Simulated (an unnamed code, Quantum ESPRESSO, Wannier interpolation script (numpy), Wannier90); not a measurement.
**free-standing triangular V monolayer, spacing 2.68 A: spin Hall conductivity from Wannier functions**

How well does free-standing triangular V monolayer, spacing 2.68 A turn a charge current into a spin current?

Program: the unnamed code. Level of theory: PBE, plane waves, spinors with spin–orbit coupling; Wannier interpolation. Results are calculated unless marked as measured.

### Step 1. The structure

The cell holds 1 atom: 1 V. Its edges and angles: a = 2.680 Å, b = 2.680 Å, c = 14.000 Å, α = 90.0°, β = 90.0°, γ = 120.0°. model lattice. Vacuum lies along c.

 

### Step 2. The state with spin–orbit coupling

Anomalous and spin Hall currents need spin–orbit coupling here, so the states are spinors from the start. The run fixes the density and the energy scale for the windows of the Wannier step. With the coupling on, the direction of the moments lowers the symmetry and decides which components may be finite. A path through the zone is solved too, as a test for the model.

Starting order: parallel moments, majority spin along (0.00, 0.00, 1.00).

input.yaml

```yaml
crystal:
  lattice:
    - [2.68, 0.0, 0.0]
    - [-1.34, 2.320948, 0.0]
    - [0.0, 0.0, 14.0]
  atoms:
    - { symbol: V, position: [0.0, 0.0, 0.5], spin: 1.5, spin_axis: [0.0, 0.0, 1.0] }
kpoints:
  mp_grid: { grid: [9, 9, 1] }
  band_path:
    path:
      - [0.0, 0.0, 0.0]
      - [0.5000000066, -8.8e-09, 0.0]
      - [0.3333333378, 0.3333333201, 0.0]
      - [0.0, 0.0, 0.0]
    npoints: 15
scf:
  occupations: { method: fermi_dirac, width: 0.05 }
  n_extra_bands: 15
  max_iter: 120
hamiltonian:
  xc: pbe
  pseudopotentials: { kind: nc_fr }
magnetization:
  noncollinear: true
  spin_orbit: true
basis:
  ecutwfc: 910.0
output:
  write_bands: true
  eigenvalues: true
checkpoint:
  write: ck
```

Command:

```
$ dft run input.yaml --threads 2 --pin off --max-ram 6144MiB --backend cpu --events-out ev --progress --plain --runs-dir out
```

Numbers of over 12 decimals in the logs are rounded to 6 here.

Output:

```text
Warning: basis.ecutwfc = 910 eV is below the records' recommended 1142.878222 eV, and the density's cutoff is lower with it unless basis.ecutrho_ratio is high enough to keep the records' density cutoff: compare with a run at a higher cutoff
scf.n_extra_bands = 15 over 13 filled bands (N_el = 13.0): the run solves 28 bands
Engine: dft, aarch64-unknown-linux-gnu
Pseudopotentials: kind: nc_fr
Pseudopotential: V, nc_fr, valence charge 13, recommended cutoff 1142.878222 eV (normal), V.nc_fr.paw (PseudoDojo's, or run here from an input of PseudoDojo's: the run reads no file of this project's for it)
Functional definition: PBE
  parameter kappa = 0.804
  parameter beta = 0.066725
  exchange = pbe_x(kappa = kappa, mu = beta*pi^2/3)
  correlation = pbe_c(beta = beta)
Crystal: 1 atoms, lattice volume = 87.082 Å³
Basis set: ecut = 910 eV, 5481 PW (Γ)
Bands: 28, of which v1, the nominal top of the filled ones, is band 13 counted from 1 (12 counted from 0)
Symmetry: 12 space group operations + 12 with time reversal
Magnetic group: BNS 191.240 (UNI 1470), of the structure as read, at distance tolerance 4.4e-5 Å
k-points: 12 of 81 (time reversal used)
Projection manifold: j_resolved (fully-relativistic pseudo-atomic orbitals)
Non-local potential: V, projectors of the file, l = 0: 2, l = 1: 4, l = 2: 4
Initial density: superposition of atomic densities (neutral atoms: chi_scale 0, normalization atom)
Starting moments: Σ|m| = 1.5 μB on 1 of 1 site
Initial wavefunctions: pseudopotential atomic-orbital guess
Functional: x = pbe(κ = 0.804, μ = 0.219515), c = pbe(β = 0.066725)
SCF iter   1: F=—  HF=-2006.363166 eV  |F-HF|=—  |Δ(HF+E_count)|=         —  Δρ=4.22e-2  dr2=2.31e0  dr2_m=3.55e-1  ethr=3.10e-3  |M|=1.20e0 ∫|m|=1.20e0 μB  |m|>n=1.3e-1 m-floor=1.3e-1 τ_xc=0.0e0 mc-row=1.3e-1  β_m=0.30  ⟨swp⟩=11.1  Hψ=2836  notcnv=0  defer=16
preconditioner: auto → none  [metal: Δε(μ)=0.105 eV  Ē_g=7.064 eV  σ=0.050 eV  W_gap=0.45  n_scr=8 (ndim 8)  ℏωp=8.9 eV  f_vac=0.638  D(μ)=2.87/eV (n_scr^D=10)  sad-step TF]
SCF iter   2: F=—  HF=-2006.088808 eV  |F-HF|=—  |Δ(HF+E_count)|=   2.74e-1  Δρ=3.42e-2  dr2=1.27e0  dr2_m=2.34e-1  ethr=3.10e-3  |M|=1.13e0 ∫|m|=1.13e0 μB  |m|>n=5.3e-3 m-floor=5.9e-3 τ_xc=8.8e-4 mc-row=5.9e-3 uncertified=138  β_m=0.30  ⟨swp⟩=2.7  Hψ=534  notcnv=0  defer=31
SCF iter   3: F=—  HF=-2005.802458 eV  |F-HF|=—  |Δ(HF+E_count)|=   2.86e-1  Δρ=2.66e-2  dr2=1.15e-1  dr2_m=1.41e-1  ethr=3.10e-3  |M|=1.14e0 ∫|m|=1.14e0 μB  |m|>n=0.0e0 m-floor=0.0e0 τ_xc=3.6e-3 mc-row=0.0e0 uncertified=12734  β_m=0.30  ⟨swp⟩=4.4  Hψ=654  notcnv=0  defer=31
SCF iter   4: F=—  HF=-2005.795439 eV  |F-HF|=—  |Δ(HF+E_count)|=   7.02e-3  Δρ=2.24e-2  dr2=4.22e-2  dr2_m=1.00e-1  ethr=8.87e-4  |M|=1.06e0 ∫|m|=1.06e0 μB  |m|>n=1.8e-3 m-floor=2.7e-3 τ_xc=3.2e-3 mc-row=2.7e-3 uncertified=10952  β_m=0.30  ⟨swp⟩=3.5  Hψ=685  notcnv=0  defer=70
SCF iter   5: F=—  HF=-2005.801088 eV  |F-HF|=—  |Δ(HF+E_count)|=   5.65e-3  Δρ=1.71e-2  dr2=6.43e-3  dr2_m=5.81e-2  ethr=3.25e-4  |M|=1.05e0 ∫|m|=1.05e0 μB  |m|>n=1.7e-2 m-floor=2.7e-2 τ_xc=3.8e-3 mc-row=2.7e-2 uncertified=10458  β_m=0.30  ⟨swp⟩=3.2  Hψ=464  notcnv=0  defer=70
SCF iter   6: F=—  HF=-2005.808452 eV  |F-HF|=—  |Δ(HF+E_count)|=   7.36e-3  Δρ=1.32e-2  dr2=3.95e-4  dr2_m=3.49e-2  ethr=4.94e-5  |M|=1.03e0 ∫|m|=1.03e0 μB  |m|>n=9.1e-3 m-floor=1.3e-2 τ_xc=4.3e-3 mc-row=1.3e-2 uncertified=13348  β_m=0.30  ⟨swp⟩=3.0  Hψ=480  notcnv=0  defer=70
SCF iter   7: F=—  HF=-2005.813816 eV  |F-HF|=—  |Δ(HF+E_count)|=   5.36e-3  Δρ=1.06e-2  dr2=6.25e-5  dr2_m=2.24e-2  ethr=3.04e-6  |M|=1.01e0 ∫|m|=1.01e0 μB  |m|>n=5.5e-3 m-floor=7.8e-3 τ_xc=4.6e-3 mc-row=7.8e-3 uncertified=15722  β_m=0.30  ⟨swp⟩=3.0  Hψ=537  notcnv=0  defer=70
SCF iter   8: F=—  HF=-2005.817353 eV  |F-HF|=—  |Δ(HF+E_count)|=   3.54e-3  Δρ=8.68e-3  dr2=1.62e-5  dr2_m=1.51e-2  ethr=4.81e-7  |M|=9.87e-1 ∫|m|=9.87e-1 μB  |m|>n=7.9e-3 m-floor=1.1e-2 τ_xc=4.9e-3 mc-row=1.1e-2 uncertified=14470  β_m=0.30  ⟨swp⟩=3.2  Hψ=610  notcnv=0  defer=70
SCF iter   9: F=—  HF=-2005.819705 eV  |F-HF|=—  |Δ(HF+E_count)|=   2.35e-3  Δρ=7.29e-3  dr2=2.94e-5  dr2_m=1.06e-2  ethr=1.24e-7  |M|=9.64e-1 ∫|m|=9.64e-1 μB  |m|>n=2.5e-3 m-floor=3.3e-3 τ_xc=5.2e-3 mc-row=3.3e-3 uncertified=12050  β_m=0.30  ⟨swp⟩=4.3  Hψ=693  notcnv=0  defer=70
Mixer restart at iter 9: flushing history
spin-set hold released at iteration 9 (site moments contracting): the magnetisation degrees of freedom join the quasi-Newton model from the next iteration; the mixer history was flushed
[...]
SCF iter  19: F=-2005.866233 eV  HF=-2005.866410 eV  |F-HF|=1.77e-4  |Δ(HF+E_count)|=   6.63e-3  Δρ=1.85e-3  dr2=7.43e-4  dr2_m=6.83e-4  ethr=1.24e-7  |M|=4.04e-2 ∫|m|=4.23e-2 μB  |m|>n=0.0e0 m-floor=0.0e0 τ_xc=9.8e-5 mc-row=0.0e0  β_m=0.98  ⟨swp⟩=5.6  Hψ=971  notcnv=0  defer=70
SCF iter  20: F=-2005.867031 eV  HF=-2005.867200 eV  |F-HF|=1.69e-4  |Δ(HF+E_count)|=   7.91e-4  Δρ=8.53e-4  dr2=3.45e-4  dr2_m=1.43e-4  ethr=1.24e-7  |M|=1.60e-2 ∫|m|=1.69e-2 μB  |m|>n=0.0e0 m-floor=0.0e0 τ_xc=1.5e-5 mc-row=0.0e0  β_m=0.75  ⟨swp⟩=4.4  Hψ=879  notcnv=0  defer=70
SCF iter  21: F=-2005.867201 eV  HF=-2005.867288 eV  |F-HF|=8.73e-5  |Δ(HF+E_count)|=   8.80e-5  Δρ=3.45e-4  dr2=1.11e-4  dr2_m=4.05e-6  ethr=1.24e-7  |M|=2.14e-3 ∫|m|=2.27e-3 μB  |m|>n=0.0e0 m-floor=0.0e0 τ_xc=1.2e-6 mc-row=0.0e0  β_m=0.75  ⟨swp⟩=4.2  Hψ=671  notcnv=0  defer=70
SCF iter  22: F=-2005.867248 eV  HF=-2005.867252 eV  |F-HF|=3.97e-6  |Δ(HF+E_count)|=   3.64e-5  Δρ=3.09e-4  dr2=1.93e-5  dr2_m=1.91e-5  ethr=1.24e-7  |M|=6.14e-3 ∫|m|=6.27e-3 μB  |m|>n=0.0e0 m-floor=0.0e0 τ_xc=2.9e-6 mc-row=0.0e0  β_m=0.87  ⟨swp⟩=2.8  Hψ=445  notcnv=0  defer=70
SCF iter  23: F=-2005.867270 eV  HF=-2005.867270 eV  |F-HF|=3.31e-7  |Δ(HF+E_count)|=   1.80e-5  Δρ=1.11e-4  dr2=1.93e-6  dr2_m=2.46e-6  ethr=1.24e-7  |M|=1.81e-3 ∫|m|=1.89e-3 μB  |m|>n=0.0e0 m-floor=0.0e0 τ_xc=9.8e-7 mc-row=0.0e0  β_m=0.81  ⟨swp⟩=2.9  Hψ=550  notcnv=0  defer=70
SCF iter  24: F=-2005.867272 eV  HF=-2005.867272 eV  |F-HF|=1.10e-7  |Δ(HF+E_count)|=   1.96e-6  Δρ=2.94e-5  dr2=2.36e-7  dr2_m=1.73e-7  ethr=1.48e-8  |M|=3.94e-4 ∫|m|=4.26e-4 μB  |m|>n=0.0e0 m-floor=0.0e0 τ_xc=1.4e-7 mc-row=0.0e0  β_m=0.90  ⟨swp⟩=3.1  Hψ=459  notcnv=0  defer=70
SCF iter  25: F=-2005.867272 eV  HF=-2005.867272 eV  |F-HF|=5.12e-9  |Δ(HF+E_count)|=   9.57e-8  Δρ=2.44e-6  dr2=8.27e-9  dr2_m=1.02e-9  ethr=7.69e-10  |M|=1.68e-5 ∫|m|=7.42e-5 μB  |m|>n=0.0e0 m-floor=0.0e0 τ_xc=1.4e-9 mc-row=0.0e0  β_m=0.95  ⟨swp⟩=11.5  Hψ=2260  notcnv=0
SCF iter  26: F=-2005.867272 eV  HF=-2005.867272 eV  |F-HF|=1.10e-10  |Δ(HF+E_count)|=   1.20e-9  Δρ=5.22e-7  dr2=9.20e-11  dr2_m=7.19e-11  ethr=6.37e-11  |M|=1.05e-5 ∫|m|=2.97e-5 μB  |m|>n=0.0e0 m-floor=0.0e0 τ_xc=1.3e-10 mc-row=0.0e0  β_m=0.98  ⟨swp⟩=4.2  Hψ=785  notcnv=0
SCF iter  27: F=-2005.867272 eV  HF=-2005.867272 eV  |F-HF|=2.18e-11  |Δ(HF+E_count)|=  3.34e-10  Δρ=2.09e-7  dr2=9.41e-12  dr2_m=1.44e-11  ethr=1.00e-12  |M|=6.64e-6 ∫|m|=1.36e-5 μB  |m|>n=0.0e0 m-floor=0.0e0 τ_xc=4.4e-11 mc-row=0.0e0  β_m=0.99  ⟨swp⟩=4.8  Hψ=898  notcnv=0
SCF iter  28: F=-2005.867272 eV  HF=-2005.867272 eV  |F-HF|=2.73e-12  |Δ(HF+E_count)|=  5.91e-11  Δρ=6.80e-8  dr2=7.60e-14  dr2_m=2.08e-12  ethr=1.00e-12  |M|=9.92e-7 ∫|m|=4.62e-6 μB  |m|>n=0.0e0 m-floor=0.0e0 τ_xc=5.4e-12 mc-row=0.0e0  ⟨swp⟩=3.4  Hψ=588  notcnv=0
at 2 of the mixer's solves, the last at iteration 14, it left a direction of its history that read negative out of its fit and stepped the other way along it
WARN: the starting moments were not kept: the SCF closed with an absolute magnetisation of 4.6e-6 μB, where they sum to 1.5 μB in size (1 site). That is at most 0.1 of that sum. Measured as dr2_m measures the in/out step, that magnetisation stands 1.3e-11 eV from none, at or under the dr2_threshold of 1.0e-7 eV: it is no larger than a step whose dr2_m would equal this threshold. The system may hold no moment; this SC [...]
SCF 1 converged in 28 iterations: F = -2005.867272 eV  dr2 = 7.60e-14
NSCF: frozen V_eff on 46 k-points
SCF converged after 28 iterations
Magnetization: |M| = 0.0000 μB,  M = (+0.0000, -0.0000, -0.0000) μB
Absolute magnetization: 0.0000 μB (∫|m|)
  site 0: m = (-0.0000, -0.0000, -0.0000) μB, |m| = 0.0000 μB  (R = 1.11 Å)
Free energy (F): -2005.867272 eV
Harris-Foulkes:  -2005.867272 eV  (|F-HF|=2.73e-12)
Internal energy: -2005.855851 eV  (E = F + TS)
E sigma→0 (E₀):  -2005.861561 eV
Entropy (-TS):   -0.011421 eV (-11.421 meV/atom)
Fermi energy:    -1.140138 eV
--- Per-component energies (eV) ---
  E_band       = -376.541110
  E_kinetic    = 829.482678
  E_local      = -6081.366946  (includes V_loc(G=0)·N_el)
  E_nonlocal   = 13.782524
  E_hartree    = 2586.074637
  E_xc         = -308.762457
  E_vxc        = -310.588641  (∫ρ·V_xc dr)
  E_ewald      = 954.933714
  E_smearing   = -0.011421  (= −TS)
  E_closure    = 0.000000  (closes the sum)
  Σ components = -2005.867272   (vs F -2005.867272, Δ=0.00e0)
--- Band table (eV; the first three rows and the last of 12) ---
  k-point 0: bands = [... 9 lower, -5.6140, -1.8015, -1.8015, -0.8279, -0.8279, -0.6779, -0.6779, -0.6249, ... 11 higher]
  k-point 1: bands = [... 9 lower, -5.1882, -1.6211, -1.6211, -1.0482, -1.0481, -0.8837, -0.8837, -0.3843, ... 11 higher]
  k-point 2: bands = [... 9 lower, -4.0885, -1.5305, -1.5305, -1.3904, -1.3904, -1.0274, -1.0274, 0.3387, ... 11 higher]
  k-point 11: bands = [... 9 lower, -1.4992, -1.4926, -1.4926, -1.2922, -1.2922, -1.2677, -1.2677, 0.1185, ... 11 higher]
```

The job ended after 43 s (2 threads of Arm Neoverse V2, shared host; peak memory 0.63 GiB; 84 s of CPU time).

The column dr2 measures how far the density is from self-consistency, as an energy; F and HF (Harris–Foulkes) agree once it is small.

Read from the output:

- Fermi energy: -1.140 eV
- magnetization: 0 μB

The spin moment about the atom, smooth weight 0.5 Å wide vanishes on all atoms.

The moments are lost.

The cutoff lies under the one recommended for these potentials, to save time; total energies need not be converged at it.

### Step 3. Wannier functions

Hall sums need up to millions of k-points, far too many to solve directly. Wannier functions carry the Hamiltonian from a coarse mesh to any point. States in the frozen window are kept exactly on the mesh, and the wide outer window gives the s and p orbitals states to project on.

Trial orbitals: V 4s, V 4p and V 3d (18 spinor functions). The windows are counted from the Fermi energy of the run before: outer to 38.0 eV above it, frozen to 3.0 eV.

input.yaml, the sections that differ from step 2:

```yaml
kpoints:
  mp_grid: { grid: [9, 9, 1] }
checkpoint:
  read: ck
  post_process_only: true
output:
  wannier:
    kmesh: [6, 6, 1]
    projections:
      - { species: V, l: s, shell: 4 }
      - { species: V, l: p, shell: 4 }
      - { species: V, l: d, shell: 3 }
    seedname: w
    disentanglement: { window: [-5.76, 36.86], frozen_window: [-5.76, 1.86] }
# crystal, scf, hamiltonian, magnetization, basis: as in step 2
```

Output:

```text
[...]
V: the file doesn't list 4p, so it is added from the neutral free atom
[...]
Crystal: 1 atoms, lattice volume = 87.082 Å³
Basis set: ecut = 910 eV, 5481 PW (Γ)
Bands: 28, of which v1, the nominal top of the filled ones, is band 13 counted from 1 (12 counted from 0)
Symmetry: 12 space group operations + 12 with time reversal
[...]
k-points: 12 of 81 (time reversal used)
Projection manifold: j_resolved (fully-relativistic pseudo-atomic orbitals)
[...]
Stability of the state it starts from, as read at its close in the noncollinear treatment: not read negative (Ritz values of 1 − χ₀K, real part plus size of imaginary part, from 0.38 to 0.43, by its mixing steps under the symmetry group of the SCF that read it)
Starting moments: Σ|m| = 1.5 μB on 1 of 1 site; this step starts from the density that it was given
[...]
NSCF: frozen V_eff on 12 k-points
SCF 1: post-processed at a frozen density
[...]
the Wannier pass solved 10 of the 36 points of its mesh, and has the states at the others by symmetry: states obtained by the crystal's operations at points that were solved too leave a residual of 1.44e-13 eV (read by the count's bands and the next), within 1.11e-5 eV
[...]
post-processed at a frozen density (a non-self-consistent diagonalisation pass)
Frozen density: held to its close (this run's Kohn–Sham map moves it by 1.027 times the closing residual that it is held to, a close tighter than 2.5e-8 e/Å³ being held as that figure; up to 4 times is held)
Magnetization: |M| = 0.0000 μB,  M = (+0.0000, +0.0000, -0.0000) μB
Absolute magnetization: 0.0000 μB (∫|m|)
  site 0: m = (+0.0000, +0.0000, -0.0000) μB, |m| = 0.0000 μB  (R = 1.11 Å)
Free energy (F): -2005.867272 eV
[...]
Internal energy: -2005.855851 eV  (E = F + TS)
E sigma→0 (E₀):  -2005.861561 eV
Entropy (-TS):   -0.011421 eV (-11.421 meV/atom)
Fermi energy:    -1.140138 eV
[...]
--- Band table (eV; the first three rows and the last of 12) ---
  k-point 0: bands = [... 9 lower, -5.6140, -1.8015, -1.8015, -0.8279, -0.8279, -0.6779, -0.6779, -0.6249, ... 11 higher]
  k-point 1: bands = [... 9 lower, -5.1882, -1.6211, -1.6211, -1.0482, -1.0481, -0.8837, -0.8837, -0.3843, ... 11 higher]
  k-point 2: bands = [... 9 lower, -4.0885, -1.5305, -1.5305, -1.3904, -1.3904, -1.0274, -1.0274, 0.3387, ... 11 higher]
  k-point 11: bands = [... 9 lower, -1.4992, -1.4926, -1.4926, -1.2922, -1.2922, -1.2677, -1.2677, 0.1185, ... 11 higher]
```

Run time: 2 min. Hardware: 2 threads; peak memory 1.1 GiB; 4 min of CPU time.

The run warns that some states missed the solver's threshold; the test on the path below shows whether that reached the model.

The run wrote the overlaps, projections and energies for the next step.

(Part 1 of 2 ends here.)

[Logs and program files are shortened in this print: banners, set-up blocks, solver, clock and traceback lines can be left out without a mark of their own.]

[Logs are printed without paths, hosts, clocks, repeated set-up lines and the standing remarks that a program may print on its own settings, such as how far it seeks lower states.]

[Hosts, paths, dates, database ids (printed as entryN), source tags and the programs' standing remarks are cut or masked in the printed files.]

[Where a cell is said to come from a database of computed structures, the database is the Materials Project.]

[Lattice constants of own cells that a recipe calls measured were typed without a cited source.]

[This study's Quantum ESPRESSO runs used version 7.5.]
